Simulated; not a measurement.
# PdPtS2 (built on the sites of a database entry of PtS): phonon inputs changed, part 2 of 3

Which inputs matter for the phonons of PdPtS2 (built on the sites of a database entry of PtS), and which break the run?

DFT PBEsol, scalar-relativistic, plane waves, PAW.

So far. Step 2 (Linear response at the zone centre): Before it was imposed, the acoustic sum rule was missed by 4.9e-5 eV/Å². Small misses are needed for a sound result but don't prove that mesh and cutoff are converged. The lowest optical mode is real, 111 cm⁻¹.

The structure was built from a prototype and need not be the compound's stable phase.

### 3. The dispersion

Stability and thermal properties need the whole zone. Linear response on a 2×2×2 q mesh gives force constants as far as a supercell of that size would.

The input, input.yaml:

```yaml
crystal:
  lattice:
    - [3.4661431725, 0.0, 0.0]
    - [0.0, 3.4824115107, 0.0]
    - [0.0, 0.0, 6.0837171481]
  atoms:
    - { symbol: Pt, position: [0.0, 0.5, 0.0] }
    - { symbol: Pd, position: [0.5, 0.0, 0.5] }
    - { symbol: S, position: [0.0, 0.0, 0.2480283609] }
    - { symbol: S, position: [0.0, 0.0, 0.7519716391] }
kpoints:
  mp_grid: { grid: [12, 12, 8] }
hamiltonian:
  xc: pbesol
scf:
  occupations: { method: methfessel_paxton, width: 0.2 }
output:
  eigenvalues: true
phonons:
  method: dfpt
  qmesh: [2, 2, 2]
  temperatures: { t_max: 1000, t_step: 50 }
  qpath:
    path:
      - [[0.0, 0.0, 0.0], [0.5, 0.0, 0.0], [0.5, 0.5, 0.0], [0.0, 0.5, 0.0], [0.0, 0.0, 0.0], [0.0, 0.0, 0.5], [0.5, 0.0, 0.5], [0.5, 0.5, 0.5], [0.0, 0.5, 0.5], [0.0, 0.0, 0.5]]
      - [[0.5, 0.0, 0.0], [0.5, 0.0, 0.5]]
      - [[0.0, 0.5, 0.0], [0.0, 0.5, 0.5]]
      - [[0.5, 0.5, 0.0], [0.5, 0.5, 0.5]]
    npoints: 10
```

Launch:

```console
$ dft run input.yaml --threads 8 --pin off --max-ram 14336MiB --backend cpu --events-out ev --progress --plain --runs-dir out
```

Numbers of over 12 decimals in the logs are rounded to 6 here.

The program printed:

```text
Warning: phonons: the dynamical matrix that this run interpolates holds no multipole term above the dipole-dipole one, and a site of this crystal is no centre of inversion, so its interpolated transverse optical and acoustic branches and sound speeds can stay off near Gamma, and the density of states and the thermodynamics with them. What a run solves at a wave vector of phonons.qpoints, Gamma apart, where the deck admits one, is free of this, and under fd what a larger phonons.supercell samples
[...]
Crystal: 4 atoms, lattice volume = 73.434 Å³
Basis set: ecut = 420 eV, 1417 PW (Γ), exchange–correlation on 48×48×90 points (8 copies of the dense FFT grid, shifted against one another)
Bands: 29, of which v1, the nominal top of the filled ones, is band 24 counted from 1 (23 counted from 0)
Symmetry: 8 space group operations
k-points: 245 of 1152
[...]
SCF iter   1: F=—  HF=-21062.019377 eV  |F-HF|=—  |Δ(HF+E_count)|=         —  Δρ=8.41e-3  dr2=5.62e-2  ethr=1.77e-3  ⟨swp⟩=5.2  Hψ=29598  notcnv=0
[...]
SCF iter  12: F=-21062.007835 eV  HF=-21062.007835 eV  |F-HF|=3.64e-12  |Δ(HF+E_count)|=  7.28e-12  S|Δr|=    0.00e0  Δρ=2.25e-8  dr2=1.16e-12  ethr=1.00e-12  ⟨swp⟩=5.0  Hψ=26847  notcnv=0
SCF 1 converged in 12 iterations: F = -21062.007835 eV  dr2 = 1.16e-12
[...]
iter 1 solved again at ethr=1.09e-7 eV; its pass at ethr=3.10e-3 eV (dr2=5.24e-5 eV) is discarded
SCF iter   1: F=—  HF=-21062.007834 eV  |F-HF|=—  |Δ(HF+E_count)|=         —  Δρ=5.59e-7  dr2=2.27e-10  ethr=1.09e-7  ⟨swp⟩=3.0  Hψ=48693  notcnv=0
eigensolver tolerance schedule: the retry pair's looser diagonalisation over-reported the residual by 230583.05 of it (diagonalisation noise at an unbounded share of the residual, at the tolerance the schedule requests for it); recorded, not acted on — ethr = c·dr2/N_el stays at c = 1.0e-1
[...]
SCF iter   2: F=—  HF=-21062.007835 eV  |F-HF|=—  |Δ(HF+E_count)|=   1.25e-6  S|Δr|=    0.00e0  Δρ=2.99e-7  dr2=5.61e-11  ethr=1.00e-12  ⟨swp⟩=3.5  Hψ=18528  notcnv=0
[...]
SCF iter   4: F=-21062.007835 eV  HF=-21062.007835 eV  |F-HF|=3.64e-12  |Δ(HF+E_count)|=  1.09e-11  S|Δr|=    0.00e0  Δρ=9.46e-8  dr2=6.62e-12  ethr=1.00e-12  ⟨swp⟩=3.0  Hψ=17033  notcnv=0
SCF 2 converged in 4 iterations: F = -21062.007835 eV  dr2 = 6.62e-12
k-points: 580 of 1152 (irreducible under 1 space group operation, time reversal used)
[...]
SCF iter   7: F=-21062.008913 eV  HF=-21062.008913 eV  |F-HF|=2.91e-11  |Δ(HF+E_count)|=  2.98e-10  Δρ=5.26e-7  dr2=7.27e-11  ethr=1.00e-12  ⟨swp⟩=6.4  Hψ=70212  notcnv=0
SCF 3 converged in 7 iterations: F = -21062.008913 eV  dr2 = 7.27e-11
NSCF: frozen V_eff on 580 k-points
[...]
DFPT response loops at Γ: preconditioner auto → Resta (q_TF=auto, 2.542 Å⁻¹)  ε∞=52.0 (no band partly filled); β = 1.00, the filter's whole step (`scf.mixing.beta` (0.50) is not read by the response loops at its default; to damp them type it under 1.00, their step now; it binds the ground state too); Broyden in place of MSR1
── the response to a field inside a basis, on 20×20×12 k-points: an SCF that follows is theirs, and a resumed run solves both again ──
Bands: 25, of which v1, the nominal top of the filled ones, is band 24 counted from 1 (23 counted from 0)
k-points: 600
[...]
Eigensolver: Dense (600 Hₖ)
SCF iter   1: F=—  HF=-21061.996874 eV  |F-HF|=—  |Δ(HF+E_count)|=         —  Δρ=2.65e-4  dr2=8.87e-6  ethr=1.00e-1
[...]
SCF iter   5: F=-21061.996875 eV  HF=-21061.996875 eV  |F-HF|=1.39e-9  |Δ(HF+E_count)|=   2.58e-8  Δρ=9.62e-6  dr2=2.22e-8  ethr=5.79e-10
SCF 1 converged in 5 iterations: F = -21061.996875 eV  dr2 = 2.22e-8
[...]
WARN: eigensolver did not converge (k=0): 1 band(s) unlocked after 20 sweeps at ethr=1.69e-12 eV (storage-precision floor; scheduled 1.00e-12 eV) (lowest unlocked band 28, counted from 0; max residual 1.14e-5 eV among the unlocked bands, 1.14e-5 eV over every band; other slots of this pass that fall short are told together in one closing line; warning suppressed until the next SCF loop or pass starts)
WARN: eigensolver did not converge in 9 slots of this pass, the one above among them; of largest residual over every band (k=137): 1 band(s) unlocked (lowest unlocked band 28, counted from 0; max residual 4.50e-5 eV among the unlocked bands, 4.50e-5 eV over every band); of lowest unlocked band (k=0): band 28
[...]
DFPT response loops at q = (0, 0, 0) (fractional): preconditioner auto → Kerker (q_TF=auto, 2.542 Å⁻¹) (partly filled bands, converged f_vac=0.010); β = 1.00, the filter's whole step (`scf.mixing.beta` (0.50) is not read by the response loops under this deck's `scf.mixing.preconditioner`; to damp them name `kerker` or `kerker_dos`, under which they read `scf.mixing.beta`, and type it under 1.00, their step now; both keys bind the ground state too); Broyden in place of MSR1
[...]
SCF converged after 12 iterations
[...]
Free energy (F): -21062.007835 eV
[...]
Internal energy: -21062.010605 eV  (E = F + TS)
E sigma→0 (E₀):  -21062.008527 eV
Entropy (-TS):   0.002770 eV (0.693 meV/atom)
Fermi energy:    11.696427 eV
[...]
--- Band table (eV; the first three rows and the last of 245) ---
  k-point 0: bands = [... 20 lower, 9.4382, 9.7393, 9.9713, 10.5103, 14.6478, 15.1129, 15.5683, 17.0303, ... 1 higher]
  k-point 1: bands = [... 20 lower, 9.7758, 9.9233, 9.9324, 10.3733, 14.4090, 14.8618, 15.7857, 17.0974, ... 1 higher]
  k-point 2: bands = [... 20 lower, 9.7934, 10.0915, 10.3118, 10.5620, 13.8308, 14.2927, 16.2983, 17.2675, ... 1 higher]
  k-point 244: bands = [... 20 lower, 10.3256, 10.7560, 11.1547, 11.5019, 12.6360, 13.5818, 14.7515, 15.2682, ... 1 higher]
--- Phonons (Γ-DFPT): 9 representative perturbations + reference (Σ response iterations 30) ---
  ASR residual: 4.888e-5 → 0.000e0 eV/Å²; symmetrization residual: 7.664e-6 eV/Å²
  ASR residual per site (eV/Å²): 7.49e-6 4.89e-5 9.21e-6 9.21e-6
[...]
Unit cell's response to a homogeneous field: 3 representative field directions (Σ response iterations 15)
  ε∞ (high-frequency dielectric tensor):
       15.259243     0.000000    -0.000000
        0.000000    14.018679    -0.000000
       -0.000000    -0.000000    27.387706
  ε⁰ (static dielectric tensor): not given — the deck does not say what the cell's rigid motions are, and on a molecule in a box or a wire the rigid rotations would enter the sum over the modes at Γ. For a crystal or a slab, whose only rigid motions are the translations, set phonons.rigid_motions: translations.
  Born effective charges Z* (e; rows j = field, columns β = displacement):
    site 0:
        -2.39695    0.00000   -0.00000
         0.00000    0.60266    0.00000
        -0.00000   -0.00000   -1.61875
    site 1:
         0.93882    0.00000    0.00000
         0.00000   -1.41837   -0.00000
        -0.00000   -0.00000    0.33188
    site 2:
         0.72907   -0.00000    0.00000
        -0.00000    0.40786    0.00000
         0.00000    0.00000    0.64343
    site 3:
         0.72907   -0.00000    0.00000
        -0.00000    0.40786    0.00000
         0.00000    0.00000    0.64343
  Z* charge neutrality: 2.870e-3 e pre-enforcement
  solved inside a basis spanned on the 12×12×8 k-mesh, on 20×20×12 k-points transformed towards the longest dipole, which do not settle them: ε∞ is read to err by 6.5e-1, Z* by 1.9e-1 e; Z* is corrected for what the basis lacks
  optical modes at Γ without the LO–TO term, one row a degenerate level:
      ω (cm⁻¹)  modes    IR ((D/Å)²/amu)
        111.13      1             1.2021
        111.79      1             0.5024
        187.54      1             0.3151
        290.98      1             0.0000
        320.47      1             0.0000
        391.42      1             0.2161
        398.84      1             0.6145
        404.24      1             0.4335
        444.57      1             0.0000
  optical modes at Γ + LO–TO along q̂ = [1.0000, 0.0000, 0.0000]:
      ω (cm⁻¹)  modes    IR ((D/Å)²/amu)
        111.79      1             0.5024
        120.93      1             1.1887
        187.54      1             0.3151
        290.98      1             0.0000
        320.47      1             0.0000
        391.42      1             0.2161
        398.84      1             0.6145
        405.28      1             0.4468
        444.57      1             0.0000
  optical modes at Γ + LO–TO along q̂ = [0.0000, 1.0000, 0.0000]:
      ω (cm⁻¹)  modes    IR ((D/Å)²/amu)
        111.13      1             1.2021
        116.34      1             0.4992
        187.54      1             0.3151
        290.98      1             0.0000
        320.47      1             0.0000
        392.00      1             0.2193
        398.84      1             0.6145
        404.24      1             0.4335
        444.57      1             0.0000
  optical modes at Γ + LO–TO along q̂ = [0.0000, 0.0000, 1.0000]:
      ω (cm⁻¹)  modes    IR ((D/Å)²/amu)
        111.13      1             1.2021
        111.79      1             0.5024
        188.43      1             0.3118
        290.98      1             0.0000
        320.47      1             0.0000
        391.42      1             0.2161
        399.65      1             0.6178
        404.24      1             0.4335
        444.57      1             0.0000
--- Phonons (arbitrary-q DFPT): 8 irreducible q on the 2×2×2 mesh ---
  q = [0.0000, 0.0000, 0.0000] (star 1, of the zone-centre solve; hermiticity 7.56e-7, symmetrization 1.59e-14): -0.00 0.00 0.00 111.13 111.79 187.54 290.98 320.47 391.42 398.84 404.24 444.57
  q = [0.0000, 0.0000, -0.5000] (star 1, 9 solved perturbations on 245 of 1152 k-point pairs; hermiticity 6.39e-7, symmetrization 2.03e-14): 26.69 36.35 83.10 106.82 122.16 164.51 336.71 351.46 351.48 359.47 411.53 434.04
[...]
sum rule: each row above includes the acoustic sum rule's correction from the zone centre's row sums; it moved no ω² by more than (0.35 cm⁻¹)²
  mesh force constants: q→R imaginary residual 0.00e0; ASR residual 4.888e-5 → 0.000e0 eV/Å²; symmetrization residual 1.243e-14 eV/Å²
  interpolated dispersion: 125 rows × 12 modes
  density of states and harmonic sums: on the 18×18×10 q-mesh, interpolated from the force constants of a 2×2×2 supercell (with the dipole–dipole term)
  largest difference from the sums on the solved wave vectors: F 3.76e-2 eV, S 6.98e-5 and C_V 3.22e-5 eV/K
  zero-point energy: 0.182828 eV/cell   skipped modes (ω ≤ 0): 3   left out of the sums: 7.72e-5 of the cell's modes: C_V's classical limit lies that fraction below 3 k_B per atom; for a crystal, a wire or a layer, F and S can be off by more, and a phonons.interpolated_qmesh denser along its periods is the remedy for the sampling
```

Wall time 8.4 min (8 threads of Arm Neoverse V2, shared host); peak memory 5.1 GiB; 65 min of CPU time.

This step gave:

* sum-rule residual before enforcement: 4.89e-5 eV/Å²
* lowest frequency on the path: 0 cm⁻¹
* highest frequency on the path or at a solved wavevector: 444.6 cm⁻¹
* mean frequency: 245.8 cm⁻¹
* Debye temperature (second moment): 520 K
* logarithmic mean frequency: 200.4 cm⁻¹
* lowest mode on the q mesh (acoustic modes at Γ apart): 18.48 cm⁻¹
* zero-point energy per atom: 45.71 meV
* heat capacity at 300 K: 21.70 J/(mol atoms K)
* vibrational entropy at 300 K: 27.67 J/(mol atoms K)
* edges of the widest gap between branches, on path and mesh: 216.6, 291 cm⁻¹

Frequencies (cm⁻¹) solved at each irreducible wavevector; negative means imaginary. Frequencies by wavevector, by row:

```
q in reciprocal lattice units  star  mode 1  mode 2  mode 3  mode 4  mode 10  mode 11  mode 12
                        0 0 0     1       0       0       0   111.1    398.8    404.2    444.6
                     0 0 -0.5     1    26.7    36.4    83.1   106.8    359.5    411.5      434
                     0 -0.5 0     1    44.7    92.1    96.2   113.9    388.3    407.8    421.2
                  0 -0.5 -0.5     1      48    84.2   102.9     140    396.4    398.7    416.7
                     -0.5 0 0     1    36.2    70.7   104.8   111.5    372.2    388.4    432.6
                  -0.5 0 -0.5     1    24.1    68.4   101.7   122.6    389.6    407.1    412.6
                  -0.5 -0.5 0     1    18.5     123   137.8   169.1      375    377.3    415.6
               -0.5 -0.5 -0.5     1    64.9    92.8   126.2     153    381.2    384.7    406.4
```

Symmetry leaves 8 wavevectors to solve. The lowest mode among them, the acoustic zeros apart, lies at q = (-0.5, -0.5, 0) and is real, 18.5 cm⁻¹.

(Part 2 of 3 ends here.)

[Logs are printed without paths, hosts, clocks, repeated set-up lines and the standing remarks that a program may print on its own settings, such as how far it seeks lower states.]

[Hosts, paths, dates, database ids (printed as entryN), source tags and the programs' standing remarks are cut or masked in the printed files.]
